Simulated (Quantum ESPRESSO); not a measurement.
# Os (P6_3/mmc): coupling and resistivity with EPW, part 2 of 5

How strongly do phonons scatter the electrons of Os (P6_3/mmc), and how dense must the meshes be?

Quantum ESPRESSO 7.5; DFT LDA, scalar-relativistic, plane waves, PseudoDojo 0.4.1 norm-conserving pseudopotentials.

So far. Step 2 (Relaxation): The volume ends at 13.66 Å³ an atom, -2.3 % from the start. Step 3 (Ground state): The Fermi level lies at 26.65 eV and the pressure is 0.0053 GPa.

## (4) Phonons on the coarse mesh

ph.x gives the dynamical matrices and the changes of the potential on a coarse q mesh, which EPW interpolates.

Contents of ph.in:

```
phonons
 &inputph
    prefix='x',
    outdir='./tmp',
    tr2_ph=1.0d-14,
    fildyn='x.dyn',
    fildvscf='dvscf',
    ldisp=.true.,
    nq1=3,
    nq2=3,
    nq3=2,
    alpha_mix(1)=0.5,
    amass(1)=190.23,
 /
```

Run with:

```
$ OMP_NUM_THREADS=1 mpirun -n 8 ph.x -nk 8 -in ph.in > ph.out
```

The program printed:

```text
[banner, memory and clock lines left out]
Program PHONON v.7.5

     ./tmp/x.save/

     IMPORTANT: XC functional enforced from input :
     Exchange-correlation= PW
                           (   1   4   0   0   0   0   0)
     Any further DFT definition will be discarded
     Please, verify this is what you really want

     G-vector sticks info

     Reading collected, re-writing distributed wavefunctions in ./tmp/

     Dynamical matrices for ( 3, 3, 2)  uniform grid of q-points
     (   6 q-points):
       N         xq(1)         xq(2)         xq(3)
       1   0.000000000   0.000000000   0.000000000
       2   0.000000000   0.000000000  -0.315787942
       3   0.000000000   0.384900185   0.000000000
       4   0.000000000   0.384900185  -0.315787942
       5   0.333333333   0.577350278   0.000000000
       6   0.333333333   0.577350278  -0.315787942

     Number and degeneracy of irreps per q-point
       N         xq(1)         xq(2)         xq(3)   N irreps
       1   0.000000000   0.000000000   0.000000000       4
        1   2   1   2
       2   0.000000000   0.000000000  -0.315787942       2
        2   4
       3   0.000000000   0.384900185   0.000000000       6
     No degeneracy
       4   0.000000000   0.384900185  -0.315787942       6
     No degeneracy
       5   0.333333333   0.577350278   0.000000000       4
        1   2   2   1
       6   0.333333333   0.577350278  -0.315787942       3
        2   2   2

     Saving dvscf to file. Distribute only q points, not irreducible representations.

     Calculation of q =    0.0000000   0.0000000   0.0000000

     phonons

     bravais-lattice index     =            0
     lattice parameter (alat)  =       5.1229  a.u.
     unit-cell volume          =     184.3531 (a.u.)^3
     number of atoms/cell      =            2
     number of atomic types    =            1
     kinetic-energy cut-off    =      74.0000  Ry
     charge density cut-off    =     296.0000  Ry
     convergence threshold     =      1.0E-14
     beta                      =       0.5000
     number of iterations used =            4
     Exchange-correlation= PW
                           (   1   4   0   0   0   0   0)

     celldm(1)=    5.12289  celldm(2)=    0.00000  celldm(3)=    0.00000
     celldm(4)=    0.00000  celldm(5)=    0.00000  celldm(6)=    0.00000

     crystal axes: (cart. coord. in units of alat)
               a(1) = (  1.0000  0.0000  0.0000 )
               a(2) = ( -0.5000  0.8660  0.0000 )
               a(3) = (  0.0000  0.0000  1.5833 )

     reciprocal axes: (cart. coord. in units 2 pi/alat)
               b(1) = (  1.0000  0.5774 -0.0000 )
               b(2) = (  0.0000  1.1547  0.0000 )
               b(3) = (  0.0000 -0.0000  0.6316 )

     Atoms inside the unit cell:

     Cartesian axes

     site n.  atom      mass           positions (alat units)
        1  Os    190.2300   tau(    1) = (   -0.00000    0.57735    0.39584  )
        2  Os    190.2300   tau(    2) = (    0.50000    0.28868    1.18751  )

     Computing dynamical matrix for
                    q = (   0.0000000   0.0000000   0.0000000 )

     25 Sym.Ops. (with q -> -q+G )

     G cutoff =  196.7715  (  15795 G-vectors)     FFT grid: ( 30, 30, 48)

     number of k points=    48  Marzari-Vanderbilt smearing, width (Ry)=  0.0200

     PseudoPot. # 1 for Os read from file:
     ./pseudo/Os.upf
     Pseudo is Norm-conserving + core correction, Zval = 16.0
     Using radial grid of 1312 points,  8 beta functions with:
                l(1) =   0
                l(2) =   0
                l(3) =   1
                l(4) =   1
                l(5) =   2
                l(6) =   2
                l(7) =   3
                l(8) =   3

     Mode symmetry, D_6h(6/mmm) point group:

     Atomic displacements:
     There are    4 irreducible representations

     Representation     1      1 modes -  To be done

     Representation     2      2 modes -  To be done

     Representation     3      1 modes -  To be done

     Representation     4      2 modes -  To be done

     Alpha used in Ewald sum =   2.8000

     Representation #   1 mode #   1

     Self-consistent Calculation

     Pert. #  1: Fermi energy shift (Ry) =     0.0000E+00    -6.1224E-41

      thresh= 1.000E-02 alpha_mix =  0.500 |ddv_scf|^2 =  1.082E-03

     Pert. #  1: Fermi energy shift (Ry) =     5.7824E-19     0.0000E+00

      thresh= 3.290E-03 alpha_mix =  0.500 |ddv_scf|^2 =  5.400E-04

     Pert. #  1: Fermi energy shift (Ry) =     0.0000E+00     0.0000E+00

      thresh= 2.324E-03 alpha_mix =  0.500 |ddv_scf|^2 =  7.736E-08

     Pert. #  1: Fermi energy shift (Ry) =     0.0000E+00     3.0612E-41

      thresh= 2.781E-05 alpha_mix =  0.500 |ddv_scf|^2 =  3.979E-09

     Pert. #  1: Fermi energy shift (Ry) =     0.0000E+00    -3.8265E-42

      thresh= 6.308E-06 alpha_mix =  0.500 |ddv_scf|^2 =  4.528E-11

     Pert. #  1: Fermi energy shift (Ry) =     0.0000E+00    -9.5662E-43

      thresh= 6.729E-07 alpha_mix =  0.500 |ddv_scf|^2 =  4.705E-13

     Pert. #  1: Fermi energy shift (Ry) =     7.2280E-20     5.9789E-44

      thresh= 6.859E-08 alpha_mix =  0.500 |ddv_scf|^2 =  5.693E-15

     End of self-consistent calculation

     Convergence has been achieved

     Representation #   2 modes #   2   3

     Self-consistent Calculation

     Pert. #  1: Fermi energy shift (Ry) =    -1.2649E-18     3.8265E-42
     Pert. #  2: Fermi energy shift (Ry) =     1.7935E-18    -3.3482E-42

      thresh= 1.000E-02 alpha_mix =  0.500 |ddv_scf|^2 =  6.684E-06

     Pert. #  1: Fermi energy shift (Ry) =    -3.9754E-19     4.5918E-41
     Pert. #  2: Fermi energy shift (Ry) =     8.8543E-19    -3.8265E-42

      thresh= 2.585E-04 alpha_mix =  0.500 |ddv_scf|^2 =  1.203E-07

     Pert. #  1: Fermi energy shift (Ry) =    -9.7578E-19     7.6530E-42
     Pert. #  2: Fermi energy shift (Ry) =     1.9877E-19    -1.1479E-41

      thresh= 3.469E-05 alpha_mix =  0.500 |ddv_scf|^2 =  3.010E-09

     Pert. #  1: Fermi energy shift (Ry) =    -1.5902E-18     7.6530E-42
     Pert. #  2: Fermi energy shift (Ry) =     6.8666E-19     9.0879E-42

      thresh= 5.486E-06 alpha_mix =  0.500 |ddv_scf|^2 =  4.429E-11

     Pert. #  1: Fermi energy shift (Ry) =    -1.3010E-18    -3.5873E-43
[...]
thresh= 6.655E-07 alpha_mix =  0.500 |ddv_scf|^2 =  1.542E-12

[...]
thresh= 1.242E-07 alpha_mix =  0.500 |ddv_scf|^2 =  1.478E-14

[...]
thresh= 1.216E-08 alpha_mix =  0.500 |ddv_scf|^2 =  2.134E-15

     End of self-consistent calculation

     Convergence has been achieved

     Representation #   3 mode #   4

     Self-consistent Calculation

[...]
Self-consistent Calculation

[...]
End of self-consistent calculation

     Convergence has been achieved

     Representation #   3 modes #   4   5

     Self-consistent Calculation

[...]
End of self-consistent calculation

     Convergence has been achieved

     Representation #   4 mode #   6

     Self-consistent Calculation

[...]
End of self-consistent calculation

     Convergence has been achieved

     Number of q in the star =    2
     List of q in the star:
          1   0.333333333   0.577350278   0.000000000
          2  -0.333333333  -0.577350278   0.000000000

     Diagonalizing the dynamical matrix

     q = (    0.333333333   0.577350278   0.000000000 )

 **************************************************************************
     freq (    1) =       4.349463 [THz] =     145.082483 [cm-1]
     freq (    2) =       4.349464 [THz] =     145.082487 [cm-1]
     freq (    3) =       5.598797 [THz] =     186.755768 [cm-1]
     freq (    4) =       5.624760 [THz] =     187.621787 [cm-1]
     freq (    5) =       5.624760 [THz] =     187.621793 [cm-1]
     freq (    6) =       7.078519 [THz] =     236.113974 [cm-1]
 **************************************************************************

     Calculation of q =    0.3333333   0.5773503  -0.3157879

     G-vector sticks info

     Title:
     phonons

     bravais-lattice index     =            0
     lattice parameter (alat)  =       5.1229  a.u.
     unit-cell volume          =     184.3531 (a.u.)^3
     number of atoms/cell      =            2
     number of atomic types    =            1
     number of electrons       =        32.00
     number of Kohn-Sham states=           20
     kinetic-energy cutoff     =      74.0000  Ry
     charge density cutoff     =     296.0000  Ry
     Exchange-correlation= PW
                           (   1   4   0   0   0   0   0)

     celldm(1)=   5.122891  celldm(2)=   0.000000  celldm(3)=   0.000000
     celldm(4)=   0.000000  celldm(5)=   0.000000  celldm(6)=   0.000000

     crystal axes: (cart. coord. in units of alat)
               a(1) = (   1.000000   0.000000   0.000000 )
               a(2) = (  -0.500000   0.866025   0.000000 )
               a(3) = (   0.000000   0.000000   1.583341 )

     reciprocal axes: (cart. coord. in units 2 pi/alat)
               b(1) = (  1.000000  0.577350 -0.000000 )
               b(2) = (  0.000000  1.154701  0.000000 )
               b(3) = (  0.000000 -0.000000  0.631576 )

     PseudoPot. # 1 for Os read from file:
     ./pseudo/Os.upf
     Pseudo is Norm-conserving + core correction, Zval = 16.0
     Using radial grid of 1312 points,  8 beta functions with:
[...]
atomic species   valence    mass     pseudopotential
     Os               16.00   190.23000     Os( 1.00)

     24 Sym. Ops., with inversion, found

   Cartesian axes

     site n.     atom                  positions (alat units)
         1        Os     tau(   1) = (  -0.0000000   0.5773503   0.3958353  )
         2        Os     tau(   2) = (   0.5000000   0.2886751   1.1875058  )

     number of k points=   152  Marzari-Vanderbilt smearing, width (Ry)=  0.0200

     Number of k-points >= 100: set verbosity='high' to print them.

     Dense  grid:    15795 G-vectors     FFT dimensions: (  30,  30,  48)

     The potential is recalculated from file :
     ./tmp/_ph0/x.q_6/x.save/charge-density

     Starting wfcs are   20 atomic wfcs

     Band Structure Calculation
     Davidson diagonalization with overlap

     ethr =  3.13E-11,  avg # of iterations = 10.4

     End of band structure calculation

     Number of k-points >= 100: set verbosity='high' to print the bands.

     the Fermi energy is    26.6505 ev

     Writing config to output data dir ./tmp/_ph0/x.q_6/x.save/ :
     XML data file

     phonons

     bravais-lattice index     =            0
     lattice parameter (alat)  =       5.1229  a.u.
     unit-cell volume          =     184.3531 (a.u.)^3
     number of atoms/cell      =            2
     number of atomic types    =            1
     kinetic-energy cut-off    =      74.0000  Ry
     charge density cut-off    =     296.0000  Ry
     convergence threshold     =      1.0E-14
     beta                      =       0.5000
     number of iterations used =            4
     Exchange-correlation= PW
                           (   1   4   0   0   0   0   0)

     celldm(1)=    5.12289  celldm(2)=    0.00000  celldm(3)=    0.00000
     celldm(4)=    0.00000  celldm(5)=    0.00000  celldm(6)=    0.00000

     crystal axes: (cart. coord. in units of alat)
               a(1) = (  1.0000  0.0000  0.0000 )
               a(2) = ( -0.5000  0.8660  0.0000 )
               a(3) = (  0.0000  0.0000  1.5833 )

     reciprocal axes: (cart. coord. in units 2 pi/alat)
               b(1) = (  1.0000  0.5774 -0.0000 )
               b(2) = (  0.0000  1.1547  0.0000 )
               b(3) = (  0.0000 -0.0000  0.6316 )

     Atoms inside the unit cell:

     Cartesian axes

     site n.  atom      mass           positions (alat units)
        1  Os    190.2300   tau(    1) = (   -0.00000    0.57735    0.39584  )
        2  Os    190.2300   tau(    2) = (    0.50000    0.28868    1.18751  )

     Computing dynamical matrix for
                    q = (   0.3333333   0.5773503  -0.3157879 )

     12 Sym.Ops. (no q -> -q+G )

     G cutoff =  196.7715  (  15795 G-vectors)     FFT grid: ( 30, 30, 48)

     number of k points=   152  Marzari-Vanderbilt smearing, width (Ry)=  0.0200

     PseudoPot. # 1 for Os read from file:
     ./pseudo/Os.upf
     Pseudo is Norm-conserving + core correction, Zval = 16.0
     Using radial grid of 1312 points,  8 beta functions with:
                l(1) =   0
                l(2) =   0
                l(3) =   1
                l(4) =   1
                l(5) =   2
                l(6) =   2
                l(7) =   3
                l(8) =   3

     Atomic displacements:
     There are    3 irreducible representations

     Representation     1      2 modes -  To be done

     Representation     2      2 modes -  To be done

     Representation     3      2 modes -  To be done

     Alpha used in Ewald sum =   2.8000

     Representation #   1 modes #   1   2

     Self-consistent Calculation

[...]
End of self-consistent calculation

     Convergence has been achieved

     Representation #   2 modes #   3   4

     Self-consistent Calculation

[...]
End of self-consistent calculation

     Convergence has been achieved

     Representation #   3 modes #   5   6

     Self-consistent Calculation

      thresh= 1.000E-02 alpha_mix =  0.500 |ddv_scf|^2 =  6.866E-05

      thresh= 8.286E-04 alpha_mix =  0.500 |ddv_scf|^2 =  1.037E-05

      thresh= 3.220E-04 alpha_mix =  0.500 |ddv_scf|^2 =  1.379E-08

      thresh= 1.174E-05 alpha_mix =  0.500 |ddv_scf|^2 =  9.705E-10

      thresh= 3.115E-06 alpha_mix =  0.500 |ddv_scf|^2 =  8.844E-12

      thresh= 2.974E-07 alpha_mix =  0.500 |ddv_scf|^2 =  3.313E-13

      thresh= 5.756E-08 alpha_mix =  0.500 |ddv_scf|^2 =  1.768E-14

      thresh= 1.330E-08 alpha_mix =  0.500 |ddv_scf|^2 =  3.206E-16

     End of self-consistent calculation

     Convergence has been achieved

     Number of q in the star =    2
     List of q in the star:
          1   0.333333333   0.577350278  -0.315787942
          2  -0.333333333  -0.577350278   0.315787942

     Diagonalizing the dynamical matrix

     q = (    0.333333333   0.577350278  -0.315787942 )

 **************************************************************************
     freq (    1) =       4.769809 [THz] =     159.103719 [cm-1]
     freq (    2) =       4.769809 [THz] =     159.103719 [cm-1]
     freq (    3) =       6.008110 [THz] =     200.408994 [cm-1]
     freq (    4) =       6.008110 [THz] =     200.408994 [cm-1]
     freq (    5) =       6.398707 [THz] =     213.437897 [cm-1]
     freq (    6) =       6.398707 [THz] =     213.437897 [cm-1]
 **************************************************************************
```

The job ended after 15 min (8 MPI ranks of Arm Neoverse V1, shared host; 2.1 h of CPU time).

Numbers from this step:

- lowest frequency off the zone centre: 115.1 cm⁻¹
- largest magnitude of the acoustic modes at the zone centre, before the sum rule: 2.140 cm⁻¹

Frequencies at the irreducible wavevectors:

```csv
q1,q2,q3,star,mode 1 (cm⁻¹),mode 2 (cm⁻¹),mode 3 (cm⁻¹),mode 4 (cm⁻¹),mode 5 (cm⁻¹),mode 6 (cm⁻¹)
0,0,0,1,-2.1,-2.1,1.1,159.9,159.9,233
0,0,-0.5,1,119.5,119.5,119.5,119.5,179.7,179.7
0,0.3333,0,6,115.1,131.1,171,189.5,190.6,206.6
0,0.3333,-0.5,6,143.7,143.7,165.1,165.1,224.8,224.8
0.3333,0.3333,0,2,145.1,145.1,186.8,187.6,187.6,236.1
0.3333,0.3333,-0.5,2,159.1,159.1,200.4,200.4,213.4,213.4
```

The lowest mode off the zone centre lies at 115 cm⁻¹ and the highest of all solved modes at 236 cm⁻¹, so the solved wavevectors are stable. The acoustic modes at the centre lie within 2.1 cm⁻¹ of zero before the sum rule is imposed.

## (5) Bands for the check

Bands on a path serve later as the test of the Wannier interpolation; inside the frozen window, points that lie on the coarse mesh match by construction, and those between them test it.

Contents of bands.in:

```
 &control
    calculation='bands',
    prefix='x',
    outdir='./tmp',
    pseudo_dir='./pseudo',
    verbosity='high',
 /
 &system
    ibrav=0,
    nat=2,
    ntyp=1,
    ecutwfc=74.0,
    occupations='smearing',
    smearing='mv',
    degauss=0.02,
    nbnd=58,
 /
 &electrons
    conv_thr=1.0d-10,
 /
ATOMIC_SPECIES
 Os    190.2300  Os.upf
CELL_PARAMETERS angstrom
     2.710917400    0.000000000    0.000000000
    -1.355458700    2.347723300    0.000000000
     0.000000000    0.000000000    4.292306700
ATOMIC_POSITIONS crystal
 Os     0.333333300   0.666666700   0.250000000
 Os     0.666666700   0.333333300   0.750000000
K_POINTS crystal
50
 0.00000000 0.00000000 0.00000000 0.02000000
 0.04166667 -0.00000000 0.00000000 0.02000000
 0.08333333 -0.00000000 0.00000000 0.02000000
 0.12500000 -0.00000000 0.00000000 0.02000000
[the list of k-points goes on]
```

Run with:

```
$ OMP_NUM_THREADS=1 mpirun -n 8 pw.x -nk 8 -in bands.in > bands.out
```

The program printed:

```text
[banner, memory and clock lines left out]
[...]
number of Kohn-Sham states=           58
```

Run time: 11 s. Hardware: 8 MPI ranks; 85 s of CPU time.

## (6) States on the coarse mesh

Wannier functions need the states on a full uniform k mesh, and the couplings need it to be a multiple of the q mesh.

Contents of nscf.in:

```
 &control
    calculation='nscf',
    prefix='x',
    outdir='./tmp',
    pseudo_dir='./pseudo',
    verbosity='high',
 /
 &system
    ibrav=0,
    nat=2,
    ntyp=1,
    ecutwfc=74.0,
    occupations='smearing',
    smearing='mv',
    degauss=0.02,
    nbnd=58,
 /
 &electrons
    conv_thr=1.0d-11,
 /
ATOMIC_SPECIES
 Os    190.2300  Os.upf
CELL_PARAMETERS angstrom
     2.710917400    0.000000000    0.000000000
    -1.355458700    2.347723300    0.000000000
     0.000000000    0.000000000    4.292306700
ATOMIC_POSITIONS crystal
 Os     0.333333300   0.666666700   0.250000000
 Os     0.666666700   0.333333300   0.750000000
K_POINTS crystal
486
 0.00000000 0.00000000 0.00000000 0.00205761
 0.00000000 0.00000000 0.16666667 0.00205761
 0.00000000 0.00000000 0.33333333 0.00205761
 0.00000000 0.00000000 0.50000000 0.00205761
[the list of k-points goes on]
```

Run with:

```
$ OMP_NUM_THREADS=1 mpirun -n 8 pw.x -nk 8 -in nscf.in > nscf.out
```

The program printed:

```text
[banner, memory and clock lines left out]
[...]
number of Kohn-Sham states=           58
     the Fermi energy is    26.6505 ev
```

Elapsed: 94 s, on 8 MPI ranks; 12 min of CPU time.

[end of part 2 of 5]

[The logs of pw.x and epw.x are selected lines.]

[Logs are printed without paths, hosts, clocks, repeated set-up lines and the standing remarks that a program may print on its own settings, such as how far it seeks lower states.]

[Hosts, paths, dates, database ids (printed as entryN), source tags and the programs' standing remarks are cut or masked in the printed files.]
